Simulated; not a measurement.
# Slab bands of 1 layer of Bi on Ag(111)

Wanted: the bands of 1 layer of Bi on Ag(111), and its levels against the vacuum.

Main program and level: unnamed code; plane-wave DFT, PBE, built-in PAW, in the first sound run; inputs show where later runs differ.

This is a report of a sequence of runs, with most program output left out.

## (1) Set-up

The cell holds 9 atoms: 8 Ag and 1 Bi. Its edges and angles: a = 2.892 Å, b = 2.892 Å, c = 36.891 Å, α = 90.0°, β = 90.0°, γ = 60.0°. Vacuum lies along c.

## (2) Relaxation

The structure is relaxed first, because levels and dipoles at a surface follow the positions of the outer atoms.

File input.yaml:

```yaml
crystal:
  lattice:
    - [2.8920667351, 0.0, 0.0]
    - [1.4460333675, 2.504603262, 0.0]
    - [0.0, 0.0, 36.8909008079]
  atoms:
    - { symbol: Ag, position: [0.3333333333, 0.3333333333, 0.2439625979] }
    - { symbol: Ag, position: [0.6666666667, 0.6666666667, 0.3079719484] }
    - { symbol: Ag, position: [0.0, 0.0, 0.371981299] }
    - { symbol: Ag, position: [0.3333333333, 0.3333333333, 0.4359906495] }
    - { symbol: Ag, position: [0.6666666667, 0.6666666667, 0.5] }
    - { symbol: Ag, position: [0.0, 0.0, 0.5640093505] }
    - { symbol: Ag, position: [0.3333333333, 0.3333333333, 0.628018701] }
    - { symbol: Ag, position: [0.6666666667, 0.6666666667, 0.6920280516] }
    - { symbol: Bi, position: [0.0, 0.0, 0.7560374021] }
kpoints:
  mp_grid: { grid: [18, 18, 1] }
hamiltonian:
  xc: pbe
scf:
  occupations: { method: fermi_dirac, width: 0.1 }
  convergence: { dr2_threshold: 1.0e-08 }
efield:
  axis: 3
  dipole_correction: true
  ramp_position: 0.97
  ramp_width: 0.06
relax:
  f_tol: 0.01
  max_steps: 60
  constraints: [{ sites: [2, 3, 4, 5] }]
output:
  write_potential: true
  write_density: true
  volumetric_format: npy
```

On the command line:

```console
$ dft run input.yaml --threads 4 --pin off --max-ram 12288MiB --backend cpu --events-out ev --progress --plain --runs-dir out
```

Run time: 2.5 min. Hardware: 4 threads of Arm Neoverse V1, shared host; peak memory 1.2 GiB.

Relaxation path:

```csv
step,energy less that of the first step (eV),largest force component (eV/Å)
1,0.0000,1.4749
2,-0.2038,0.2809
3,-0.2601,0.1277
4,-0.2728,0.0274
5,-0.2731,0.0024
```

Forces are held to the 6 operations that the run works with; a distortion that breaks them can't arise in this run.

The atoms that moved most (Å):

```csv
atom,dx,dy,dz,length
Bi9,0.000,0.000,0.575,0.575
Ag8,0.000,0.000,0.110,0.110
Ag1,0.000,0.000,-0.102,0.102
Ag7,0.000,0.000,0.060,0.060
Ag2,0.000,0.000,-0.047,0.047
```

The relaxed structure:

```cif
data_structure
_symmetry_space_group_name_H-M 'P 1'
_symmetry_Int_Tables_number 1
_cell_length_a 2.8921
_cell_length_b 2.8921
_cell_length_c 36.8909
_cell_angle_alpha 90.000
_cell_angle_beta 90.000
_cell_angle_gamma 60.000
_cell_volume 267.22
loop_
_atom_site_label
_atom_site_type_symbol
_atom_site_fract_x
_atom_site_fract_y
_atom_site_fract_z
_atom_site_occupancy
Ag1 Ag 0.33333 0.33333 0.24119 1
Ag2 Ag 0.66667 0.66667 0.30669 1
Ag3 Ag 0.00000 0.00000 0.37198 1
Ag4 Ag 0.33333 0.33333 0.43599 1
Ag5 Ag 0.66667 0.66667 0.50000 1
Ag6 Ag 0.00000 0.00000 0.56401 1
Ag7 Ag 0.33333 0.33333 0.62964 1
Ag8 Ag 0.66667 0.66667 0.69501 1
Bi9 Bi 0.00000 0.00000 0.77162 1
```

Numbers from this step:

```yaml
energy_at_zero_smearing: -73119.0153 eV
work_function_upper_face: 3.584 eV
work_function_lower_face: 4.472 eV
dipole_along_the_normal: 0.03557 e·Å
step_between_the_vacuum_levels: -0.8885 eV
```

The relaxation took 5 steps and lowered the energy by 0.27 eV; the largest force on the free atoms ends at 0.0024 eV/Å.

The work function of the upper face is 3.58 eV.

## (3) Bands and layer weights

Projections on the atoms tell how each level spreads over the atomic layers. In a slab this thin or layered, weight on the outer layers doesn't make a level a surface state.

File input.yaml:

```yaml
crystal:
  lattice:
    - [2.8920667351, 0.0, 0.0]
    - [1.4460333675, 2.504603262, 0.0]
    - [0.0, 0.0, 36.8909008079]
  atoms:
    - { symbol: Ag, position: [0.3333333333, 0.3333333333, 0.2411888656] }
    - { symbol: Ag, position: [0.6666666667, 0.6666666667, 0.3066942128] }
    - { symbol: Ag, position: [0.0, 0.0, 0.371981299] }
    - { symbol: Ag, position: [0.3333333333, 0.3333333333, 0.4359906495] }
    - { symbol: Ag, position: [0.6666666667, 0.6666666667, 0.5] }
    - { symbol: Ag, position: [0.0, 0.0, 0.5640093505] }
    - { symbol: Ag, position: [0.3333333333, 0.3333333333, 0.6296350199] }
    - { symbol: Ag, position: [0.6666666667, 0.6666666667, 0.6950111411] }
    - { symbol: Bi, position: [0.0, 0.0, 0.7716214103] }
kpoints:
  mp_grid: { grid: [18, 18, 1] }
  band_path:
    path: [[0, 0, 0], [0.5, 0, 0], [0.66666667, 0.33333333, 0], [0, 0, 0]]
    npoints: 24
hamiltonian:
  xc: pbe
scf:
  occupations: { method: fermi_dirac, width: 0.05 }
  convergence: { dr2_threshold: 1.0e-09 }
efield:
  axis: 3
  dipole_correction: true
  ramp_position: 0.97
  ramp_width: 0.06
output:
  fatbands: true
  dos: { projected: true, e_range: [-8, 5] }
  write_potential: true
  write_density: true
  volumetric_format: npy
  elf: true
```

Elapsed: 2 min, on 4 threads; peak memory 1.8 GiB; 7.9 min of CPU time.

Numbers from this step:

```yaml
energy_at_zero_smearing: -73119.0145 eV
work_function_upper_face: 3.571 eV
work_function_lower_face: 4.462 eV
dipole_along_the_normal: 0.03570 e·Å
step_between_the_vacuum_levels: -0.8917 eV
```

The density of states has structure finer than the step of the table below, so its rows give means over 0.5 eV, whole bins alone (the curve runs from -8 to 2 eV). Peaks (eV: height): -5.13: 34.5, -4.64: 33.5, -4.51: 42.9, -4.03: 33.0, -3.70: 36.1, -3.21: 34.2, -2.98: 36.4.

The density of states by energy, zero at the Fermi level; means over each step:

energy (eV), density of states (states/eV a cell) and a bar:
```
     -7.5        0.2 
     -7.0        0.8 #
     -6.5        1.9 ##
     -6.0       18.0 ##################
     -5.5       22.6 #######################
     -5.0       22.2 #######################
     -4.5       29.4 ##############################
     -4.0       24.1 #########################
     -3.5       25.0 #########################
     -3.0       24.1 #########################
     -2.5        2.8 ###
     -2.0        2.2 ##
     -1.5        2.3 ##
     -1.0        2.7 ###
     -0.5        2.6 ##
      0.0        2.8 ###
      0.5        2.9 ###
      1.0        2.7 ###
      1.5        2.8 ###
```

Projected DOS per atom over height of the atomic layer and energy from the Fermi level. Layers: Ag Ag Ag Ag Ag Ag Ag Ag Bi from below.

Values in states/eV, 22 rows by 9 columns, each cell a mean:
```
0.16 0.15 0.13 0.13 0.13 0.13 0.14 0.19 0.47
0.16 0.18 0.15 0.15 0.15 0.15 0.17 0.18 0.41
0.22 0.17 0.16 0.17 0.18 0.18 0.14 0.18 0.46
0.24 0.23 0.20 0.19 0.18 0.19 0.19 0.20 0.60
0.25 0.20 0.21 0.19 0.18 0.20 0.19 0.17 0.56
0.24 0.22 0.20 0.20 0.21 0.19 0.20 0.20 0.54
0.26 0.21 0.21 0.20 0.22 0.20 0.24 0.25 0.69
0.22 0.21 0.19 0.21 0.19 0.21 0.19 0.23 0.49
0.24 0.20 0.21 0.21 0.22 0.21 0.22 0.23 0.43
0.23 0.21 0.23 0.22 0.23 0.22 0.22 0.23 0.41
1.83 1.83 2.08 1.93 1.99 1.77 1.12 0.43 0.38
4.08 3.31 2.82 2.84 2.91 3.26 3.49 2.30 0.40
4.11 2.62 3.16 2.87 2.97 2.80 3.44 3.27 0.38
3.81 2.87 2.78 2.79 2.68 2.98 2.64 3.45 0.39
3.19 3.53 3.60 3.58 3.65 3.61 3.62 3.77 0.44
2.43 2.46 2.50 2.50 2.41 2.51 2.33 3.19 0.52
2.50 3.47 2.55 2.50 2.56 2.58 2.94 3.33 0.54
0.60 2.24 2.72 3.04 2.90 2.68 2.65 2.28 0.36
0.07 0.26 0.33 0.48 0.45 0.37 0.31 0.31 0.27
0.03 0.11 0.11 0.11 0.11 0.10 0.11 0.12 0.18
0.01 0.03 0.06 0.07 0.06 0.06 0.05 0.03 0.01
0.00 0.00 0.00 0.01 0.01 0.00 0.00 0.00 0.00
```
Columns: height of the atomic layer (Å) from 8.90 to 28.5 (not evenly spaced); rows upwards: energy from the Fermi level (eV) from -7.96 to 1.95.

Shares of the projected weight; 9 atomic layers. The electronic bands at the labelled points (eV, zero at the Fermi level):

```csv
point,band 81,band 82,band 83,band 84,band 85,band 86,band 87,band 88
Γ,-3.10,-3.10,-2.98,-2.98,-2.76,-1.54,-0.19,0.84
halfway,-3.07,-2.93,-2.40,-1.52,-0.49,0.68,1.04,2.05
M,-0.12,0.32,0.72,1.04,1.28,1.48,1.62,1.76
halfway,0.35,1.16,1.36,1.58,1.83,2.13,2.34,2.54
K,1.39,3.24,3.25,3.29,3.45,3.47,3.71,3.76
halfway,-2.86,-2.52,-1.84,-0.97,0.05,0.55,1.25,2.56
Γ,-3.10,-3.10,-2.98,-2.98,-2.76,-1.54,-0.19,0.84
```

Of the projections kept (top two layers, bottom two layers, interior), the largest for each band there; the rest of the weight can lie on other orbitals:

```csv
point,band 81,band 82,band 83,band 84,band 85,band 86,band 87,band 88
Γ,interior 0.49,interior 0.49,interior 0.74,interior 0.74,interior 0.45,interior 0.40,interior 0.47,top two layers 0.56
M,top two layers 0.41,interior 0.68,interior 0.77,interior 0.72,interior 0.67,interior 0.70,bottom two layers 0.64,top two layers 0.81
K,top two layers 0.99,interior 0.63,interior 0.92,interior 0.98,top two layers 0.49,interior 0.66,interior 0.93,interior 0.72
Γ,interior 0.49,interior 0.49,interior 0.74,interior 0.74,interior 0.45,interior 0.40,interior 0.47,top two layers 0.56
```

Surface states, by row:

```csv
point,level (eV from the Fermi level),share on the top two layers,share on the bottom two layers
K,1.389,0.9937,0
M,-2.651,7.00e-6,0.9901
M,-0.5783,0.9231,0.00127
M,1.761,0.8134,6.71e-4
```

Valence density in the ca plane at fractional y = 0.000, with atoms of Ag and Bi within 0.2 Å of it. It is the smooth field of the valence electrons, not physical close to the nuclei.

Ten steps, logarithmic in the rise over the least value, from '0' (0 e/Å³) to '9' (19 e/Å³), each cell a mean:
```
11268985211111001111111257775210000000000000
11246753111221111122111235653210000000000000
21123321112332111233211123332100000000000000
21111111112443212344211112221100000000000000
21112221112343112343211112221100000000000000
21124542112222111222111124543100000000000000
11257874211111101111111246764210000000000000
11369986211111000111111257875310000000000000
```
Columns run along c (16.0 Å, from fractional 0.52 to 0.95 of the cell), rows up along a (2.9 Å). Atoms in or near the plane, at fractional coordinates: Ag at (0.56, 0.00), Bi at (0.77, 0.00).

Electrostatic potential energy in the ca plane at fractional y = 0.000, with atoms of Ag and Bi within 0.2 Å of it. With pseudopotentials it is smooth inside the atoms' cores, unlike the true potential.

Ten even steps from '0' (-51 eV) to '9' (13 eV), each cell a mean:
```
99853236899999999999999730002799999999999999
99975457999989999989999862126899999999999999
89998789998778999877899987678999999999999999
89999999998667999766899998889999999999999999
89999899998778999767899988788999999999999999
99986678999889999888999875347899999999999999
99864346999999999999999840004899999999999999
99853235899999999999999720001799999999999999
```
Columns run along c (16.0 Å, from fractional 0.52 to 0.95 of the cell; values clipped at the 3rd and 97th percentile), rows up along a (2.9 Å). Atoms in or near the plane, at fractional coordinates: Ag at (0.56, 0.00), Bi at (0.77, 0.00).

ELF in the ca plane at fractional y = 0.000, with atoms of Ag and Bi within 0.2 Å of it. It is the smooth field of the valence electrons, not physical close to the nuclei.

Ten even steps from '0' (0.00) to '9' (0.83), each cell a mean:
```
22257874222221112222224542114665310000000000
22235653222222112222223454345554200000000000
22222322122332212233212344444432100000000000
22222222222443212344211233343321000000000000
22222222122332212343212334444321000000000000
22224442122222112222212444455553100000000000
22246764222221112222224443235665310000000000
22258985222221112222234541214666410000000000
```
Columns run along c (16.0 Å, from fractional 0.52 to 0.95 of the cell), rows up along a (2.9 Å). Atoms in or near the plane, at fractional coordinates: Ag at (0.56, 0.00), Bi at (0.77, 0.00).

The work function of the upper face is 3.57 eV.

## (4) With spin-orbit coupling

This step: plane-wave DFT, PBE, fully relativistic PAW with spin-orbit coupling.

Heavy atoms split their bands by spin-orbit coupling, so the bands are run again with fully relativistic files.

input.yaml, the sections that differ from step 3:

```yaml
hamiltonian:
  xc: pbe
  pseudopotentials: { kind: paw_fr }
magnetization:
  noncollinear: true
  spin_orbit: true
scf:
  occupations: { method: fermi_dirac, width: 0.05 }
  convergence: { dr2_threshold: 1.0e-08 }
output:
  fatbands: true
  write_potential: true
  write_density: true
  volumetric_format: npy
kpoints:
  mp_grid: { grid: [18, 18, 1] }
  band_path:
    path: [[0, 0, 0], [0.5, 0, 0], [0.66666667, 0.33333333, 0], [0, 0, 0]]
    npoints: 14
# crystal, efield: as in step 3
```

Wall time 13 min (4 threads); peak memory 5.9 GiB.

Numbers from this step:

| Quantity | Value |
| --- | --- |
| energy at zero smearing | -73179.7251 eV |
| work function, upper face | 3.537 eV |
| work function, lower face | 4.474 eV |
| dipole along the normal | 0.03750 e·Å |
| step between the vacuum levels | -0.9368 eV |

Shares of the projected weight; 9 atomic layers. Electronic bands along the path, in eV, zero at the Fermi level:

```csv
point,band 165,band 166,band 167,band 168,band 169,band 170,band 171,band 172
Γ,-2.95,-2.95,-2.84,-2.84,-2.72,-2.72,-1.52,-1.52
halfway,-2.38,-2.36,-1.53,-1.51,-0.50,-0.50,0.58,0.66
M,0.73,0.73,1.04,1.04,1.28,1.28,1.47,1.47
halfway,1.37,1.38,1.60,1.61,1.85,1.86,2.15,2.15
K,3.25,3.26,3.29,3.29,3.46,3.47,3.48,3.48
halfway,-1.85,-1.82,-1.00,-0.98,-0.07,-0.01,0.54,0.64
Γ,-2.95,-2.95,-2.84,-2.84,-2.72,-2.72,-1.52,-1.52
```

Of the projections kept (top two layers, bottom two layers, interior), the largest for each band there; the rest of the weight can lie on other orbitals:

```csv
point,band 165,band 166,band 167,band 168,band 169,band 170,band 171,band 172
Γ,interior 0.49,interior 0.49,interior 0.73,interior 0.73,interior 0.45,interior 0.45,interior 0.40,interior 0.40
M,interior 0.77,interior 0.77,interior 0.71,interior 0.71,interior 0.68,interior 0.68,interior 0.71,interior 0.71
K,interior 0.90,interior 0.92,interior 0.98,interior 0.98,top two layers 0.49,top two layers 0.48,interior 0.61,interior 0.66
Γ,interior 0.49,interior 0.49,interior 0.73,interior 0.73,interior 0.45,interior 0.45,interior 0.40,interior 0.40
```

Surface states, by row:

```csv
point,level (eV from the Fermi level),share on the top two layers,share on the bottom two layers
K,-2.795,0.9162,3.59e-4
K,1.577,0.9934,0
K,1.595,0.9917,0
M,-0.5425,0.9294,0.001596
M,-0.5425,0.9294,0.001596
M,1.788,0.7916,3.96e-4
M,1.788,0.7916,3.96e-4
```

The work function of the upper face is 3.54 eV.

## (5) Close to the zone centre

A Rashba splitting shows at small k, so a short path out of the zone centre is sampled finely.

input.yaml: that of step 4 with these lines changed.

```diff
@@ -36,4 +36,2 @@
   mp_grid: { grid: [18, 18, 1] }
-  band_path:
-    path: [[0, 0, 0], [0.5, 0, 0], [0.66666667, 0.33333333, 0], [0, 0, 0]]
-    npoints: 14
+  band_path: { path: [[0, 0, 0], [0.1196, 0, 0]], npoints: 30 }
```

Wall time 11 min (4 threads); peak memory 5.9 GiB.

Shares of the projected weight; 9 atomic layers. The electronic bands at the labelled points (eV, zero at the Fermi level):

```csv
point,band 169,band 170,band 171,band 172,band 173,band 174,band 175,band 176
Γ,-2.72,-2.72,-1.52,-1.52,-0.19,-0.19,0.91,0.91
halfway,-2.35,-2.35,-1.26,-1.25,0.01,0.03,1.02,1.04
end,-1.81,-1.81,-0.72,-0.71,0.54,0.55,1.39,1.41
```

Of the projections kept (top two layers, bottom two layers, interior), the largest for each band there; the rest of the weight can lie on other orbitals:

```csv
point,band 169,band 170,band 171,band 172,band 173,band 174,band 175,band 176
Γ,interior 0.45,interior 0.45,interior 0.40,interior 0.40,bottom two layers 0.47,bottom two layers 0.47,top two layers 0.56,top two layers 0.56
end,interior 0.52,interior 0.52,interior 0.49,interior 0.49,interior 0.59,interior 0.59,top two layers 0.54,top two layers 0.54
```

The levels on this short path go into the next step.

## (6) Spin splitting

This step: plane-wave DFT, PBE, fully relativistic PAW with spin-orbit coupling; spin splitting near the zone centre.

Levels that meet at the zone centre are followed outwards; a split that grows in proportion to k gives the Rashba parameter as ΔE/2k.

Numbers from this step:

```
largest split over 2k that stays linear in k : 0.07332 eV Å
```

Groups of levels that meet at the zone centre and whose split, tested at two k, grows in proportion to k or stays under 1 meV; groups that fail this test are left out. Spin splitting, by row:

```csv
level at the first point (eV from the Fermi level),states,split at k = 0.030 1/A (eV),split over 2k (eV Å)
-1.525,2,0.0016,0.02666
-0.1859,2,0.0044,0.07332
0.9091,2,0.0041,0.06832
```

(Part 1 of 2 ends here.)

[Logs are printed without paths, hosts, clocks, repeated set-up lines and the standing remarks that a program may print on its own settings, such as how far it seeks lower states.]

[Hosts, paths, dates, database ids (printed as entryN), source tags and the programs' standing remarks are cut or masked in the printed files.]

[Maps of the electrostatic potential energy from the program leave out the sawtooth potential of an applied field or a dipole correction, so their vacuum need not be flat; planar profiles and work functions include it.]
